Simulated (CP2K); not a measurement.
## Near-edge X-ray absorption of benzene by TDDFT

Aim: the absorption lines of gas-phase benzene (C K edge), atom by atom, and how they depend on functional, basis and the core-level correction.

Calculated with CP2K 2026.2; linear-response TDDFT with core-valence separation, all-electron GAPW.

## (1) The starting structure

Bond lengths: C1–C2 1.395 Å, C2–C3 1.395 Å, C3–C4 1.395 Å, C4–C5 1.395 Å, C1–C6 1.395 Å, C5–C6 1.395 Å, C1–H7 1.087 Å, C2–H8 1.087 Å, C3–H9 1.087 Å, C4–H10 1.087 Å, C5–H11 1.087 Å, C6–H12 1.087 Å. Angles: C1–C2–C3 120.0°, C1–C2–H8 120.0°, C3–C2–H8 120.0°, C2–C1–C6 120.0°, C2–C1–H7 120.0°, C6–C1–H7 120.0°, C2–C3–C4 120.0°, C2–C3–H9 120.0°, C4–C3–H9 120.0°, C3–C4–C5 120.0°, C3–C4–H10 120.0°, C5–C4–H10 120.0°, C4–C5–C6 120.0°, C4–C5–H11 120.0°.

## (2) Geometry

The start structure is a rough guess, built from the bonding pattern.

run.inp reads:

```
&GLOBAL
  PROJECT mol
  RUN_TYPE GEO_OPT
  PRINT_LEVEL LOW
  PREFERRED_DIAG_LIBRARY SCALAPACK
&END GLOBAL
&MOTION
  &GEO_OPT
    OPTIMIZER BFGS
    MAX_ITER 60
    MAX_FORCE 6.0E-4
    MAX_DR 6.0E-3
    RMS_DR 3.0E-3
  &END GEO_OPT
&END MOTION
&FORCE_EVAL
  &DFT
    BASIS_SET_FILE_NAME BASIS_MOLOPT_UZH
    POTENTIAL_FILE_NAME POTENTIAL_UZH
    CHARGE 0
    &MGRID
      CUTOFF 320
      REL_CUTOFF 40
    &END MGRID
    &SCF
      EPS_SCF 1.0E-6
      MAX_SCF 60
    &END SCF
    &XC
      &XC_FUNCTIONAL PBE
      &END XC_FUNCTIONAL
    &END XC
  &END DFT
  &SUBSYS
    &CELL
      ABC 12 12 12
      PERIODIC XYZ
    &END CELL
    &TOPOLOGY
      &CENTER_COORDINATES
      &END CENTER_COORDINATES
    &END TOPOLOGY
    &COORD
      C    -0.797400    1.143900    0.033200
      C    -1.388800   -0.116000   -0.057900
      C    -0.591400   -1.260000   -0.091100
      C     0.797400   -1.143900   -0.033200
      C     1.388800    0.116000    0.057900
      C     0.591400    1.260000    0.091100
      H    -1.418700    2.035200    0.059100
      H    -2.470800   -0.206400   -0.103000
      H    -1.052200   -2.241600   -0.162000
      H     1.418700   -2.035200   -0.059100
      H     2.470800    0.206400    0.103000
      H     1.052200    2.241600    0.162000
    &END COORD
    &KIND C
      BASIS_SET TZV2P-MOLOPT-PBE-GTH-q4
      POTENTIAL GTH-PBE-q4
    &END KIND
    &KIND H
      BASIS_SET TZV2P-MOLOPT-PBE-GTH-q1
      POTENTIAL GTH-PBE-q1
    &END KIND
  &END SUBSYS
&END FORCE_EVAL
```

Launch:

```bash
OMP_NUM_THREADS=4 cp2k.psmp -i run.inp -o run.out
```

Numbers of over 12 decimals in the logs are rounded to 6 here.

Log:

```text
 [... set-up and first SCF ...]
    12 DIIS/Diag.  0.23E-06    0.7     0.00000032       -37.6870065548 -1.68E-10
  *** SCF run converged in    12 steps ***
  Electronic density on regular grids:        -29.9999999999        0.0000000001
  Core density on regular grids:               29.9999999976       -0.0000000024
  Total charge density on r-space grids:       -0.0000000023
  Total charge density g-space grids:          -0.0000000023
  Overlap energy of the core charge distribution:               3.44945e-06
[...]
Total charge density on r-space grids:       -0.0000000023
  Total charge density g-space grids:          -0.0000000023
  Overlap energy of the core charge distribution:               3.14435e-06
  Self energy of the core charge distribution:                -88.428119
  Core Hamiltonian energy:                                     27.933623
  Hartree energy:                                              35.361633
  Exchange-correlation energy:                                -12.554270
  Total energy:                                               -37.687131
 ENERGY| Total FORCE_EVAL ( QS ) energy [hartree]            -37.687131
```

The job ended after 34 s (4 threads of Arm Neoverse V2, shared host; peak memory 1.1 GiB; 84 s of CPU time).

The optimisation converged. Bond lengths (Å): C1–C2 1.399, C1–C6 1.398, C2–C3 1.399, C3–C4 1.398, C4–C5 1.399, C5–C6 1.399, C–H 1.090.

## (3) C K edge, PBEh(45%), aug-cc-pVDZ

One atom of each bonding pattern is excited: C1 (bonded to 2 C and H), counted 6 times.

run.inp reads:

```
&GLOBAL
  PROJECT mol
  RUN_TYPE ENERGY
  PRINT_LEVEL LOW
  PREFERRED_DIAG_LIBRARY SCALAPACK
&END GLOBAL
&FORCE_EVAL
  &DFT
    BASIS_SET_FILE_NAME EMSL_BASIS_SETS
    POTENTIAL_FILE_NAME POTENTIAL
    AUTO_BASIS RI_XAS MEDIUM
    CHARGE 0
    &MGRID
      CUTOFF 300
      REL_CUTOFF 50
      NGRIDS 5
    &END MGRID
    &QS
      METHOD GAPW
    &END QS
    &POISSON
      PERIODIC NONE
      PSOLVER WAVELET
    &END POISSON
    &SCF
      SCF_GUESS ATOMIC
      EPS_SCF 1.0E-07
      MAX_SCF 60
    &END SCF
    &XC
      &XC_FUNCTIONAL
        &HYB_GGA_XC_PBEH
          _BETA 0.45
        &END HYB_GGA_XC_PBEH
      &END XC_FUNCTIONAL
      &HF
        FRACTION 0.45
        &MEMORY
          MAX_MEMORY 6000
        &END MEMORY
      &END HF
    &END XC
    &XAS_TDP
      &DONOR_STATES
        DEFINE_EXCITED BY_INDEX
        ATOM_LIST 1
        STATE_TYPES 1s
        N_SEARCH 6
        LOCALIZE
      &END DONOR_STATES
      TAMM_DANCOFF T
      N_EXCITED 30
      GRID C 150 200
      &KERNEL
        RI_REGION 3
        &XC_FUNCTIONAL
          &HYB_GGA_XC_PBEH
            _BETA 0.45
          &END HYB_GGA_XC_PBEH
        &END XC_FUNCTIONAL
        &EXACT_EXCHANGE
          FRACTION 0.45
        &END EXACT_EXCHANGE
      &END KERNEL
    &END XAS_TDP
    &LOCALIZE
    &END LOCALIZE
  &END DFT
  &SUBSYS
    &CELL
      ABC 13 13 13
      PERIODIC NONE
    &END CELL
    &TOPOLOGY
      &CENTER_COORDINATES
      &END CENTER_COORDINATES
    &END TOPOLOGY
    &COORD
      C    -0.799902    1.146677    0.033842
      C    -1.392089   -0.117190   -0.057621
      C    -0.592474   -1.264165   -0.091167
      C     0.799902   -1.146677   -0.033842
      C     1.392089    0.117190    0.057621
      C     0.592474    1.264165    0.091167
      H    -1.423853    2.040434    0.059365
      H    -2.477674   -0.207982   -0.103113
      H    -1.054499   -2.249111   -0.162609
      H     1.423853   -2.040434   -0.059365
      H     2.477674    0.207982    0.103113
      H     1.054499    2.249111    0.162609
    &END COORD
    &KIND C
      BASIS_SET aug-cc-pVDZ
      POTENTIAL ALL
    &END KIND
    &KIND H
      BASIS_SET aug-cc-pVDZ
      POTENTIAL ALL
    &END KIND
  &END SUBSYS
&END FORCE_EVAL
```

Log:

```text
[banner, memory and clock lines left out]
 [... set-up lines ...]
 [... banner ...]
 TOTAL NUMBERS AND MAXIMUM NUMBERS
  Total number of            - Atomic kinds:                                   2
                             - Atoms:                                         12
                             - Shell sets:                                    78
                             - Shells:                                        84
                             - Primitive Cartesian functions:                144
                             - Cartesian basis functions:                    204
                             - Spherical basis functions:                    192
  Maximum angular momentum of the orbital basis functions:                     2
 SCF PARAMETERS         Density guess:                                    ATOMIC
                        max_scf:                                              60
                        max_scf_history:                                       0
                        max_diis:                                              4
                        eps_scf:                                        1.00E-07
                        eps_scf_history:                                0.00E+00
                        eps_diis:                                       1.00E-01
                        eps_eigval:                                     1.00E-05
                        level_shift [a.u.]:                             0.000000
                        Mixing method:                           DIRECT_P_MIXING
                        No outer SCF
 Extrapolation method: initial_guess
 Number of electrons:                                                         42
 Number of occupied orbitals:                                                 21
 Number of molecular orbitals:                                                21
 Number of orbital functions:                                                192
 Number of independent orbital functions:                                    192
 SCF WAVEFUNCTION OPTIMIZATION
  Step     Update method      Time    Convergence         Total energy    Change
     1 P_Mix/Diag. 0.40E+00    7.5     5.08510683      -233.8788408694 -2.34E+02
     2 P_Mix/Diag. 0.40E+00    2.0     2.68755640      -232.9029093046  9.76E-01
     3 P_Mix/Diag. 0.40E+00    2.0     1.52773058      -232.4609693605  4.42E-01
     4 P_Mix/Diag. 0.40E+00    2.0     0.88732842      -232.2508668685  2.10E-01
     5 P_Mix/Diag. 0.40E+00    2.1     0.51759940      -232.1452478723  1.06E-01
     6 P_Mix/Diag. 0.40E+00    2.0     0.30113082      -232.0894459775  5.58E-02
     7 P_Mix/Diag. 0.40E+00    2.0     0.17413250      -232.0587733565  3.07E-02
     8 P_Mix/Diag. 0.40E+00    2.0     0.09986775      -232.0414155997  1.74E-02
     9 DIIS/Diag.  0.10E-02    2.0     0.04995320      -232.0313922081  1.00E-02
    10 DIIS/Diag.  0.47E-04    2.0     0.00007547      -232.0169511628  1.44E-02
    11 DIIS/Diag.  0.53E-04    2.0     0.00020578      -232.0169511647 -1.98E-09
    12 DIIS/Diag.  0.13E-04    2.0     0.00004582      -232.0169511756 -1.09E-08
    13 DIIS/Diag.  0.15E-05    2.0     0.00000621      -232.0169511761 -4.39E-10
    14 DIIS/Diag.  0.30E-06    2.1     0.00000192      -232.0169511761 -9.41E-12
    15 DIIS/Diag.  0.79E-07    2.1     0.00000015      -232.0169511761 -5.12E-13
    16 DIIS/Diag.  0.37E-08    2.1     0.00000006      -232.0169511761 -1.14E-13
  *** SCF run converged in    16 steps ***
  Electronic density on regular grids:        -30.8056814414       11.1943185586
  Core density on regular grids:               42.0000000000       -0.0000000000
  Hard and soft densities (Lebedev):         -240.8371018581     -229.6427829369
  Total Rho_soft + Rho1_hard - Rho1_soft      -42.0000003626
  Total charge density (r-space):              -0.0000003626
  Total Rho_soft + Rho0_soft (g-space):        -0.0000004224
  Overlap energy of the core charge distribution:               1.21204e-05
  Self energy of the core charge distribution:               -183.139323
  Core Hamiltonian energy:                                    -41.207494
  Hartree energy:                                              74.891353
  Exchange-correlation energy:                                 -7.718521
  Hartree-Fock Exchange energy:                               -14.941340
  GAPW| Exc from hard and soft atomic rho1:                   -11.844944
  GAPW| local Eh = 1 center integrals:                        -48.056694
  Total energy:                                              -232.016951
  !===========================================================================!
  !                              XAS TDP                                      !
  !    Starting TDDFPT driven X-rays absorption spectroscopy calculations     !
  !===========================================================================!
  # Create and initialize the XAS_TDP environment
 LOCALIZE| The spread relative to a set of orbitals is computed
 LOCALIZE| Orbitals to be localized: Those with index between          1 and        6
 LOCALIZE| Spread defined by the Berry phase operator
 LOCALIZE| Optimal unitary transformation generated by Jacobi algorithm
  XAS_TDP| Reference calculation: Restricted Closed-Shell Kohn-Sham
  XAS_TDP| Tamm-Dancoff Approximation (TDA): On
  XAS_TDP| Transition Dipole Representation: VELOCITY
  XAS_TDP| EPS_PGF_XAS: 1.0E-05 (= EPS_PGF_ORB)
  XAS_TDP| EPS_FILTER: 1.0E-10
  XAS_TDP| Radial Grid(s) Info: Kind,  na,  nr
                                   C, 150, 200
  XAS_TDP| RI Region's Radius:  3.00 Ang
  XAS_TDP| XC Kernel Functional(s) used for the kernel:
 [... set-up lines ...]
  XAS_TDP| Exact Exchange Kernel: Yes
  EXACT_EXCHANGE| Scale: 0.450
  EXACT_EXCHANGE| Potential : Coulomb
  EXACT_EXCHANGE| EPS_SCREENING: 1.0E-08
  XAS_TDP| Overlap matrix occupation:  1.00
  # Localizing core orbitals for better identification
    Spread Functional     sum_in -w_i ln(|z_in|^2)    sum_in w_i(1-|z_in|^2)
                          sum_in w_i(1-|z_in|^2)/n
    Initial Spread (Berry) :                44.0228848997       38.7832600161
                                             6.4638766693
    Localization by iterative Jacobi rotation
    Localization  for spin   1 converged in      4 iterations
    Spread Functional     sum_in -w_i ln(|z_in|^2)    sum_in w_i(1-|z_in|^2)
                          sum_in w_i(1-|z_in|^2)/n
    Total Spread (Berry) :                   0.5906424444        0.5900089957
                                             0.0983348326
  # Diagonalize localized MOs wrt the KS matrix in the subspace of each excited
    atom for better donor state identification.
  # Assign the relevant subset of the    6  lowest energy MOs to excited atoms
                    Associated    Associated        Distance to   MO spread (Ang^2)
  Spin  MO index    atom index     atom kind    MO center (Ang)   -w_i ln(|z_ij|^2)
     1         1             1             C          1.094E-06           2.757E-02
  # Integrating the xc kernel on the atomic grids ...
      Excited atom, natoms in RI_REGION:
                 1                    9
  # Computing the RI 3-center Coulomb integrals ...
  # Computing the RI 3-center Exchange integrals for batch    1(/   1) of 1 atoms of kind: C
  # Start of calculations for donor state of type 1s for atom   1 of kind C
    The following localized MO(s) have been associated with the donor state(s)
    based on the overlap with the components of a minimal STO basis:
                                             Spin   MO index     overlap(sum)
                                                1          1          0.97775
    The next best overlap for spin 1 is 0.00000 for MO with index    1
    Mulliken population analysis retricted to the associated MO(s) yields:
                                                  Spin  MO index     charge
                                                     1         1      0.976
    Calculations done:
    First singlet XAS excitation energy (eV):                281.414104
  !===========================================================================!
  !     End of TDDFPT driven X-rays absorption spectroscopy calculations      !
  !===========================================================================!
 ENERGY| Total FORCE_EVAL ( QS ) energy [hartree]           -232.016951
```

The job ended after 43 s (4 threads; peak memory 2.2 GiB).

192 basis functions. The leading line of an atom is its first one with 35 % of the strongest within 2.5 eV of its lowest line over the strength cut. The first lines with a strength over 0.0015, states within 0.01 eV together:

```tsv
atom	energy (eV)	states	strength, one atom
C1 (bonded to 2 C and H), 6 alike	281.41	1	0.0524
	284.19	1	0.0104
	285.25	1	0.0027
	286.00	1	0.0034
	286.12	1	0.0038
	287.10	1	0.0025
	287.12	1	0.0050
```

On this uncorrected scale the thresholds (GW2X ionisation energy less its shift, from the run below) lie at C1 286.1 eV; lines above them are discretised continuum.

Broadened with Gaussians of full width 0.5 eV, alike atoms added (oscillator strength per eV; rows of zeros left out):

```tsv
E (eV)	sum
280.75	0.005
281.00	0.089
281.25	0.438
281.50	0.542
281.75	0.170
282.00	0.014
283.50	0.001
283.75	0.013
284.00	0.077
284.25	0.112
284.50	0.042
284.75	0.006
285.00	0.015
285.25	0.030
285.50	0.020
285.75	0.038
286.00	0.082
286.25	0.058
286.50	0.015
286.75	0.024
287.00	0.078
287.25	0.079
287.50	0.065
287.75	0.112
288.00	0.098
288.25	0.043
288.50	0.024
288.75	0.016
289.00	0.019
289.25	0.014
289.50	0.033
289.75	0.204
290.00	0.348
290.25	0.152
```

## (4) GW2X correction, C K edge

Changed: GW2X switched on. The orbitals of the earlier run with this functional and basis are copied in, so most of the SCF is skipped.

run.inp, as its differences from that of step 3:

```diff
@@ -25,3 +25,3 @@
     &SCF
-      SCF_GUESS ATOMIC
+      SCF_GUESS RESTART
       EPS_SCF 1.0E-07
@@ -64,2 +64,4 @@
       &END KERNEL
+      &GW2X
+      &END GW2X
     &END XAS_TDP
```

Log:

```text
 [... SCF ...]
 Total energy:                                              -232.016951
 [...]
  # Start of calculations for donor state of type 1s for atom   1 of kind C
    The following localized MO(s) have been associated with the donor state(s)
    based on the overlap with the components of a minimal STO basis:
                                             Spin   MO index     overlap(sum)
                                                1          1          0.97775
    The next best overlap for spin 1 is 0.00000 for MO with index    1
    Mulliken population analysis retricted to the associated MO(s) yields:
                                                  Spin  MO index     charge
                                                     1         1      0.976
    - GW2X correction for donor MO with spin  1 and MO index    1:
                             iteration                convergence (eV)
                                     1                       11.097262
                                     2                        2.188420
                                     3                        0.032261
                                     4                        0.000006
      Final GW2X shift for this donor MO (eV):   5.786570
    Calculations done:
    First singlet XAS excitation energy (eV):                287.200674
    Ionization potentials for XPS (GW2X):                    291.872430
  !===========================================================================!
  !     End of TDDFPT driven X-rays absorption spectroscopy calculations      !
  !===========================================================================!
 ENERGY| Total FORCE_EVAL ( QS ) energy [hartree]           -230.715123
```

It took 14 s on 4 threads; peak memory 2.2 GiB; 42 s of CPU time.

The closing ENERGY line (-230.715 Ha) differs from the SCF total energy (-232.017 Ha); it is printed after the GW2X step and isn't used here.

Against PBEh(45%) in aug-cc-pVDZ, the leading line moves by +5.79 eV, to 287.20 eV.

```tsv
atom	GW2X shift (eV)	core ionisation energy (eV)	leading line (eV)	term value (eV)
C1	5.79	291.87	287.20	4.67
```

## (5) Another functional, C K edge

Changed: functional from PBEh(45%) to PBE0.

run.inp, as its differences from that of step 3:

```diff
@@ -32,3 +32,2 @@
         &HYB_GGA_XC_PBEH
-          _BETA 0.45
         &END HYB_GGA_XC_PBEH
@@ -36,3 +35,3 @@
       &HF
-        FRACTION 0.45
+        FRACTION 0.25
         &MEMORY
@@ -57,3 +56,2 @@
           &HYB_GGA_XC_PBEH
-            _BETA 0.45
           &END HYB_GGA_XC_PBEH
@@ -61,3 +59,3 @@
         &EXACT_EXCHANGE
-          FRACTION 0.45
+          FRACTION 0.25
         &END EXACT_EXCHANGE
```

Log:

```text
 [... SCF ...]
 Total energy:                                              -231.990543
 [...]
  # Start of calculations for donor state of type 1s for atom   1 of kind C
    The following localized MO(s) have been associated with the donor state(s)
    based on the overlap with the components of a minimal STO basis:
                                             Spin   MO index     overlap(sum)
                                                1          1          0.97319
    The next best overlap for spin 1 is 0.00000 for MO with index    1
    Mulliken population analysis retricted to the associated MO(s) yields:
                                                  Spin  MO index     charge
                                                     1         1      0.971
    Calculations done:
    First singlet XAS excitation energy (eV):                275.807774
  !===========================================================================!
  !     End of TDDFPT driven X-rays absorption spectroscopy calculations      !
  !===========================================================================!
 ENERGY| Total FORCE_EVAL ( QS ) energy [hartree]           -231.990543
```

The job ended after 43 s (4 threads; peak memory 2.2 GiB).

Against PBEh(45%) in aug-cc-pVDZ, the leading line moves by -5.60 eV, to 275.81 eV; the strength of C1's goes from 0.0524 to 0.0393. The next line of C1 over the strength cut lies 1.78 eV higher, against 2.78.

(Part 1 of 2 ends here.)

[Banner, clock and machine lines of the logs are left out without a mark of their own.]

[Logs are printed without paths, hosts, clocks, repeated set-up lines and the standing remarks that a program may print on its own settings, such as how far it seeks lower states.]

[Hosts, paths, dates, database ids (printed as entryN), source tags and the programs' standing remarks are cut or masked in the printed files.]
